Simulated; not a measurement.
## Ag3As (model cell, started as anti-ReO3 type), mode at Γ of 59.2i cm⁻¹, pattern of space group no. 160: energy from the parent against largest atomic shift, fitted and tested on a withheld row

System: Ag3As (model cell, started as anti-ReO3 type), mode at Γ of 59.2i cm⁻¹, pattern of space group no. 160, 1 As and 3 Ag in the cell. Cell as run: a = 5.003, b = 5.003, c = 5.003 Å, angles 90.0, 90.0, 90.0°, 4 atoms. From the study “What Ag3As (model cell, started as anti-ReO3 type) distorts into”.

Method: DFT PBE, scalar-relativistic, plane waves, PAW. Settings shared by all rows: cutoff 420 eV. Each path keeps the symmetry of its pattern, so a lower phase may lie along a pattern not tried. The volume moved by more than a tenth on the k mesh of the start, so the energy gain is rough. The starting cell was built on a prototype and not taken from a measurement, so the phase need not exist.

The table, with one value held back:

```
largest atomic shift (Å)  energy from the parent (meV/atom)
                       0                               0.00
                    0.04                              -0.77
                    0.08                              -3.04
                    0.14                              -8.87
                    0.22                             -19.60
                    0.32                                  ?
                    0.45                             -33.51
                     0.6                              28.00
```

Q: Fit the rows given and predict the energy from the parent at largest atomic shift = 0.32 Å.

**Law.** Measured from the parent, where it is zero, the energy is expanded in even powers of the amplitude, as for a mode whose two signs are alike. In symbols, E = c2 u² + c4 u⁴ + c6 u⁶, with energy from the parent in meV/atom.

**Fit.** Least squares on 6 rows gives c2 = -481.275, c4 = 1568.01 and c6 = -41.9116.

```
largest atomic shift (Å)  computed      fit  computed − fit
                    0.04     -0.77   -0.766          -0.004
                    0.08     -3.04   -3.016          -0.024
                    0.14     -8.87   -8.831          -0.039
                    0.22    -19.60  -19.625           0.025
                    0.45    -33.51  -33.508          -0.002
                     0.6     28.00   28.000           0.000
```

The quadratic term is negative, so the parent is unstable along this mode; the fit's minimum lies at u = 0.393 Å, 37.1 meV/atom down.

**Prediction.** At largest atomic shift = 0.32 Å the law predicts -32.886 meV/atom. The computed value is -32.67 meV/atom, 0.216 above the prediction (0.7 % of it). The row lies between fitted rows, so this is an interpolation. The miss is 10 times the rms residual of the fit, 0.021.

Wall times in the study that this comes from, which may hold more runs than are used here (Ag3As, 4 atoms, cutoff 420 eV), all on 4 threads of Arm Neoverse V1, shared host:

| run | level | k-mesh | q-mesh | runs | wall time |
| --- | --- | --- | --- | --- | --- |
| SCF | PBE | 4×4×4 | – | 1 | 1.2 s |
| cell relaxation | PBE | 6×6×6 | – | 5 | 3.7 to 29 s each |
| SCF | PBE | 6×6×6 | – | 18 | 1.6 to 6.3 s each |
| DFPT phonons and Raman tensors | PBE | 6×6×6 | – | 1 | 6.2 min |
| DFPT phonons | PBE | 6×6×6 | 2×2×2 | 1 | 2.7 min |
| SCF | PBE, spin-orbit | 6×6×6 | – | 1 | 15 s |
| DFPT phonons | PBE | 6×6×6 | – | 1 | 3.8 min |

[Logs are printed without paths, hosts, clocks, repeated set-up lines and the standing remarks that a program may print on its own settings, such as how far it seeks lower states.]

[Hosts, paths, dates, database ids (printed as entryN), source tags and the programs' standing remarks are cut or masked in the printed files.]
